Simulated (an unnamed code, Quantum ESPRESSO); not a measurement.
# Gate doping of 1T-HfO2, 1 layer, part 2 of 7

How rigid are the bands of 1T-HfO2, 1 layer under field-effect doping?

Quantum ESPRESSO 7.5; plane-wave DFT, LDA, GBRV ultrasoft pseudopotentials; geometry by the unnamed code with PAW datasets.

So far: Starting point; Geometry from the unnamed code.

**3. Ground state: neutral sheet, no gate**

The neutral sheet is the reference for densities and bands.

Level of this step: plane-wave DFT, LDA, GBRV ultrasoft pseudopotentials (Quantum ESPRESSO 7.5).

The input, g0.in:

```
&control
  prefix = 'g0'
  outdir = './out'
  pseudo_dir = './pseudo'
  calculation = 'scf'
  tprnfor = .true.
  tefield = .true.
  dipfield = .true.
/
&system
  ibrav = 0
  nat = 3
  ntyp = 2
  ecutwfc = 40
  ecutrho = 200
  occupations = 'smearing'
  smearing = 'fd'
  degauss = 0.004
  edir = 3
  emaxpos = 0.224555
  eopreg = 0.01
  eamp = 0.0
  nbnd = 18
/
&electrons
  conv_thr = 1e-07
  mixing_beta = 0.4
  electron_maxstep = 120
  mixing_mode = 'local-TF'
/
ATOMIC_SPECIES
  O   15.9990  o_lda_v1.2.uspp.F.UPF
  Hf  178.4900  hf_lda_v1.uspp.F.UPF
CELL_PARAMETERS angstrom
  3.25155018058187 0.00000000000000 -0.00000000000000
  -1.62577509029093 2.81592505806378 -0.00000000000000
  -0.00000000000000 -0.00000000000000 24.51859087590000
ATOMIC_POSITIONS crystal
  O   0.666666666667 0.333333333333 0.460436276589
  Hf  0.000000000000 0.000000000000 0.499999989377
  O   0.333333333333 0.666666666667 0.539563734035
K_POINTS automatic
  12 12 1 0 0 0
```

On the command line:

```
OMP_NUM_THREADS=1 mpirun -n 4 pw.x -nk 4 -in g0.in > g0.out
```

Log:

```text
Program PWSCF v.7.5 starts
[citation notice left out]

     Parallel version (MPI & OpenMP), running on       4 processor cores
     Number of MPI processes:                 4
     Threads/MPI process:                     1

     MPI processes distributed on     1 nodes
[...]
Current dimensions of program PWSCF are:
     Max number of different atomic species (ntypx) = 10
     Max number of k-points (npk) =  40000
     Max angular momentum in pseudopotentials (lmaxx) =  4
     Presently no symmetry can be used with electric field

     K-points division:     npool     =       4
     Subspace diagonalization in iterative solution of the eigenvalue problem:
     a serial algorithm will be used

     G-vector sticks info
     --------------------
     sticks:   dense  smooth     PW     G-vecs:    dense   smooth      PW
     Sum         511     421    139                72323    51919   10135

     Using Slab Decomposition

     bravais-lattice index     =            0
     lattice parameter (alat)  =       6.1445  a.u.
     unit-cell volume          =    1514.9687 (a.u.)^3
     number of atoms/cell      =            3
     number of atomic types    =            2
     number of electrons       =        24.00
     number of Kohn-Sham states=           18
     kinetic-energy cutoff     =      40.0000  Ry
     charge density cutoff     =     200.0000  Ry
     scf convergence threshold =      1.0E-07
     mixing beta               =       0.4000
     number of iterations used =            8  local-TF  mixing
     Exchange-correlation= SLA  PZ   NOGX NOGC
                           (   1   1   0   0   0   0   0)

     celldm(1)=   6.144539  celldm(2)=   0.000000  celldm(3)=   0.000000
     celldm(4)=   0.000000  celldm(5)=   0.000000  celldm(6)=   0.000000

     crystal axes: (cart. coord. in units of alat)
               a(1) = (   1.000000   0.000000  -0.000000 )
               a(2) = (  -0.500000   0.866025  -0.000000 )
               a(3) = (  -0.000000  -0.000000   7.540585 )

     reciprocal axes: (cart. coord. in units 2 pi/alat)
               b(1) = (  1.000000  0.577350  0.000000 )
               b(2) = (  0.000000  1.154701  0.000000 )
               b(3) = (  0.000000  0.000000  0.132616 )

     PseudoPot. # 1 for O  read from file:
     ./pseudo/o_lda_v1.2.uspp.F.UPF
     Pseudo is Ultrasoft + core correction, Zval =  6.0
     Generated by new atomic code, or converted to UPF format
     Using radial grid of  737 points,  5 beta functions with:
                l(1) =   0
                l(2) =   0
                l(3) =   1
                l(4) =   1
                l(5) =   2
     Q(r) pseudized with  8 coefficients,  rinner =    0.900   0.900   0.900
                                                       0.900   0.900

     PseudoPot. # 2 for Hf read from file:
     ./pseudo/hf_lda_v1.uspp.F.UPF
     Pseudo is Ultrasoft + core correction, Zval = 12.0
     Generated by new atomic code, or converted to UPF format
     Using radial grid of  921 points,  8 beta functions with:
                l(1) =   0
                l(2) =   0
                l(3) =   0
                l(4) =   1
                l(5) =   1
                l(6) =   2
                l(7) =   2
                l(8) =   3
     Q(r) pseudized with  6 coefficients,  rinner =    1.200   1.200   1.200
                                                       1.200   1.200   1.200
                                                       1.200

     atomic species   valence    mass     pseudopotential
     O                 6.00    15.99900     O ( 1.00)
     Hf               12.00   178.49000     Hf( 1.00)

     No symmetry found

   Cartesian axes

     site n.     atom                  positions (alat units)
         1        O      tau(   1) = (   0.5000000   0.2886751   3.4719589  )
         2        Hf     tau(   2) = (   0.0000000   0.0000000   3.7702925  )
         3        O      tau(   3) = (  -0.0000000   0.5773503   4.0686263  )

     number of k points=    74  Fermi-Dirac smearing, width (Ry)=  0.0040
                       cart. coord. in units 2pi/alat
        k(    1) = (   0.0000000   0.0000000   0.0000000), wk =   0.0138889
        k(    2) = (   0.0000000   0.0962250   0.0000000), wk =   0.0277778
        k(    3) = (   0.0000000   0.1924501   0.0000000), wk =   0.0277778
        k(    4) = (   0.0000000   0.2886751   0.0000000), wk =   0.0277778
        k(    5) = (   0.0000000   0.3849002   0.0000000), wk =   0.0277778
        k(    6) = (   0.0000000   0.4811252   0.0000000), wk =   0.0277778
        k(    7) = (   0.0000000  -0.5773503   0.0000000), wk =   0.0138889
        k(    8) = (   0.0833333   0.0481125   0.0000000), wk =   0.0277778
        k(    9) = (   0.0833333   0.1443376   0.0000000), wk =   0.0277778
        k(   10) = (   0.0833333   0.2405626   0.0000000), wk =   0.0277778
[...]
k(   74) = (  -0.5000000  -0.8660254   0.0000000), wk =   0.0138889

     Dense  grid:    72323 G-vectors     FFT dimensions: (  27,  27, 216)

     Smooth grid:    51919 G-vectors     FFT dimensions: (  25,  25, 192)

     Check: negative core charge=   -0.000014

     Initial potential from superposition of free atoms

     starting charge      22.0000, renormalised to      24.0000

     negative rho (up, down):  1.136E-01 0.000E+00

     Adding external electric field

     Computed dipole along edir(3) :
        Dipole                0.0000 Ry au,          0.0000 Debye
        Dipole field          0.0000 Ry au,

        Potential amp.       -0.0000 Ry
        Total length         45.8701 bohr

     Starting wfcs are   21 randomized atomic wfcs

     Self-consistent Calculation

     iteration #  1     ecut=    40.00 Ry     beta= 0.40
     Davidson diagonalization with overlap
     ethr =  1.00E-02,  avg # of iterations = 10.2

     negative rho (up, down):  1.133E-01 0.000E+00

     Adding external electric field

     Computed dipole along edir(3) :
        Dipole                0.0422 Ry au,          0.1072 Debye
        Dipole field          0.0003 Ry au,

        Potential amp.       -0.0321 Ry
        Total length         45.8701 bohr

     total energy              =    -223.87145891 Ry
     estimated scf accuracy    <       0.98231936 Ry

[...]
Dipole                0.0830 Ry au,          0.2108 Debye
[...]
total energy              =    -223.58926261 Ry
     estimated scf accuracy    <       0.00202887 Ry

     iteration # 12     ecut=    40.00 Ry     beta= 0.40
[...]
negative rho (up, down):  1.189E-01 0.000E+00

[...]
Dipole                0.0308 Ry au,          0.0783 Debye
[...]
total energy              =    -223.58922484 Ry
     estimated scf accuracy    <       0.00109528 Ry

     iteration # 13     ecut=    40.00 Ry     beta= 0.40
[...]
negative rho (up, down):  1.152E-01 0.000E+00

[...]
Dipole                0.0162 Ry au,          0.0411 Debye
[...]
total energy              =    -223.58914011 Ry
     estimated scf accuracy    <       0.00025945 Ry

     iteration # 14     ecut=    40.00 Ry     beta= 0.40
[...]
negative rho (up, down):  1.141E-01 0.000E+00

[...]
Dipole                0.0108 Ry au,          0.0275 Debye
[...]
total energy              =    -223.58905857 Ry
     estimated scf accuracy    <       0.00038180 Ry

     iteration # 15     ecut=    40.00 Ry     beta= 0.40
[...]
negative rho (up, down):  1.119E-01 0.000E+00

[...]
Dipole                0.0058 Ry au,          0.0146 Debye
[...]
total energy              =    -223.58910941 Ry
     estimated scf accuracy    <       0.00004927 Ry

     iteration # 16     ecut=    40.00 Ry     beta= 0.40
[...]
negative rho (up, down):  1.114E-01 0.000E+00

[...]
Dipole                0.0031 Ry au,          0.0079 Debye
[...]
total energy              =    -223.58909397 Ry
     estimated scf accuracy    <       0.00006357 Ry

     iteration # 17     ecut=    40.00 Ry     beta= 0.40
[...]
negative rho (up, down):  1.109E-01 0.000E+00

[...]
Dipole                0.0027 Ry au,          0.0068 Debye
[...]
total energy              =    -223.58910309 Ry
     estimated scf accuracy    <       0.00000754 Ry

     iteration # 18     ecut=    40.00 Ry     beta= 0.40
[...]
negative rho (up, down):  1.106E-01 0.000E+00

[...]
Dipole               -0.0009 Ry au,         -0.0023 Debye
[...]
total energy              =    -223.58910238 Ry
     estimated scf accuracy    <       0.00000267 Ry

     iteration # 19     ecut=    40.00 Ry     beta= 0.40
[...]
negative rho (up, down):  1.105E-01 0.000E+00

[...]
Dipole               -0.0023 Ry au,         -0.0058 Debye
[...]
total energy              =    -223.58910222 Ry
     estimated scf accuracy    <       0.00000158 Ry

     iteration # 20     ecut=    40.00 Ry     beta= 0.40
[...]
negative rho (up, down):  1.105E-01 0.000E+00

[...]
Dipole               -0.0017 Ry au,         -0.0043 Debye
[...]
total energy              =    -223.58910230 Ry
     estimated scf accuracy    <       0.00000052 Ry

     iteration # 21     ecut=    40.00 Ry     beta= 0.40
[...]
negative rho (up, down):  1.105E-01 0.000E+00

[...]
Dipole               -0.0002 Ry au,         -0.0006 Debye
[...]
total energy              =    -223.58910217 Ry
     estimated scf accuracy    <       0.00000070 Ry

     iteration # 22     ecut=    40.00 Ry     beta= 0.40
[...]
negative rho (up, down):  1.105E-01 0.000E+00

[...]
Dipole                0.0001 Ry au,          0.0003 Debye
[...]
End of self-consistent calculation

          k = 0.0000 0.0000 0.0000 (  6525 PWs)   bands (ev):

   -65.4779 -34.3458 -33.9143 -33.9143 -22.1579 -20.2388  -8.9921  -8.9921
    -8.6241  -6.0682  -5.6719  -5.6719  -0.4080  -0.4080  -0.0498   1.8253
     1.8276   2.1329

          k = 0.0000 0.0962 0.0000 (  6465 PWs)   bands (ev):

   -65.4756 -34.3348 -33.9712 -33.9243 -22.0460 -20.3094  -8.9603  -8.9064
    -8.5457  -6.0362  -5.8992  -5.7725  -0.4162  -0.2426   0.1633   1.9113
     1.9291   2.2204

          k = 0.0000 0.1925 0.0000 (  6451 PWs)   bands (ev):

   -65.4691 -34.3053 -34.1226 -33.9518 -21.7491 -20.4886  -8.8698  -8.6746
    -8.3497  -6.6428  -6.0110  -5.7021  -0.4758   0.1777   0.5913   2.1002
     2.2280   2.5454

          k = 0.0000 0.2887 0.0000 (  6475 PWs)   bands (ev):

   -65.4602 -34.3308 -34.2544 -33.9891 -21.3988 -20.6648  -8.8323  -8.3722
    -8.1821  -7.0649  -6.2573  -5.5220  -0.5395   0.6938   0.7858   2.3440
     2.8112   3.1726

          k = 0.0000 0.3849 0.0000 (  6459 PWs)   bands (ev):

   -65.4514 -34.5163 -34.2160 -34.0260 -21.2851 -20.5876  -9.1626  -8.1123
    -7.9448  -6.9095  -6.4007  -5.5620  -0.5981   0.7058   1.1575   2.8408
     3.6618   4.0624

          k = 0.0000 0.4811 0.0000 (  6468 PWs)   bands (ev):

   -65.4448 -34.6499 -34.1845 -34.0530 -21.3778 -20.3427  -9.5754  -7.9759
    -7.5307  -6.6763  -6.4188  -5.7584  -0.6656   0.5583   1.4703   3.6421
     4.6477   5.1669

[...]
the Fermi energy is    -2.1440 ev

!    total energy              =    -223.58910224 Ry
     estimated scf accuracy    <       0.00000002 Ry
     smearing contrib. (-TS)   =      -0.00000000 Ry
     internal energy E=F+TS    =    -223.58910224 Ry

     The total energy is F=E-TS. E is the sum of the following terms:
     one-electron contribution =   -1364.96509853 Ry
     hartree contribution      =     682.47429965 Ry
     xc contribution           =     -89.68958370 Ry
     ewald contribution        =     548.59128034 Ry
     electric field correction =       0.00000000 Ry

     convergence has been achieved in  22 iterations

     negative rho (up, down):  1.105E-01 0.000E+00

     Forces acting on atoms (cartesian axes, Ry/au):

     atom    1 type  1   force =    -0.00000001    0.00000012    0.03147227
     atom    2 type  2   force =     0.00000012   -0.00000022   -0.00005399
     atom    3 type  1   force =    -0.00000011    0.00000010   -0.03141828

     Total force =     0.044470     Total SCF correction =     0.000316

[...]
=------------------------------------------------------------------------------=
   JOB DONE.
=------------------------------------------------------------------------------=
```

This step gave:

- free energy: -3042.0847 eV
- Fermi energy: -2.144 eV
- dipole along the normal: 6.25e-5 e·Å
- valence top, on the run's zero: -5.428 eV
- conduction bottom, on the run's zero: -0.7025 eV
- gap by band count: 4.725 eV

The run needed 22 iterations to bring the estimated error under 1e-07 Ry.

**4. Density by pp.x**

The density shows how far the electrons spill into the vacuum.

The input, g0.rho.in:

```
&inputpp
  prefix = 'g0'
  outdir = './out'
  filplot = 'g0.rho.dat'
  plot_num = 0
/
```

On the command line:

```
OMP_NUM_THREADS=1 mpirun -n 4 pp.x -in g0.rho.in > g0.rho.out
```

Log:

```text
[banner, memory and clock lines left out]
Program POST-PROC v.7.5 starts

          URL

     ./out/g0.save/

     IMPORTANT: XC functional enforced from input :
     Exchange-correlation= PZ
                           (   1   1   0   0   0   0   0)
     Any further DFT definition will be discarded
     Please, verify this is what you really want

     Check: negative core charge=   -0.000014

     negative rho (up, down):  1.105E-01 0.000E+00

     Adding external electric field

     Computed dipole along edir(3) :
        Dipole                0.0001 Ry au,          0.0003 Debye
        Dipole field          0.0000 Ry au,

        Potential amp.       -0.0001 Ry
        Total length         45.8701 bohr

     Calling punch_plot, plot_num =   0
     Writing data to file  g0.rho.dat
     Message from routine chdens:
     namelist plot not found or invalid, exiting
```

Numbers from this step:

```
electrons by integration : 24.00 e
```

Mean over planes. Valence density, planar mean against z:

```
z (Å)  valence density, planar mean (e/Å³)
    8                               1.8e-5
    9                               5.4e-4
   10                               0.0185
   11                                0.597
   12                                 1.01
   13                                0.888
   14                                0.124
   15                              0.00331
   16                               1.0e-4
   17                               3.3e-6
```

Valence density in the ca plane at fractional y = 0.000, with atoms of Hf within 0.2 Å of it. It is the smooth field of the valence electrons, not physical close to the nuclei.

Ten steps, logarithmic in the rise over the least value, from '0' (-1.3 e/Å³) to '9' (3.8 e/Å³), each cell a mean:
```
77777777777777777777789999777777777777777777
77777777777777777777778988777777777777777777
77777777777777777777777777777777777777777777
77777777777777777777777777777777777777777777
77777777777777777777777777777777777777777777
77777777777777777777777887777777777777777777
77777777777777777777779998777777777777777777
77777777777777777777789089777777777777777777
```
Columns run along c (16.0 Å, from fractional 0.15 to 0.81 of the cell), rows up along a (3.3 Å). Atoms in or near the plane, at fractional coordinates: Hf at (0.50, 0.00).

**5. Potential by pp.x**

The neutral sheet's potential is written as the reference.

The input, g0.pot.in:

```
&inputpp
  prefix = 'g0'
  outdir = './out'
  filplot = 'g0.pot.dat'
  plot_num = 11
/
```

On the command line:

```
OMP_NUM_THREADS=1 mpirun -n 4 pp.x -in g0.pot.in > g0.pot.out
```

[end of part 2 of 7]

[Logs are printed without paths, hosts, clocks, repeated set-up lines and the standing remarks that a program may print on its own settings, such as how far it seeks lower states.]

[Hosts, paths, dates, database ids (printed as entryN), source tags and the programs' standing remarks are cut or masked in the printed files.]

[Maps of the electrostatic potential energy from the unnamed code leave out the sawtooth potential of an applied field or a dipole correction, so their vacuum need not be flat; planar profiles and work functions include it.]
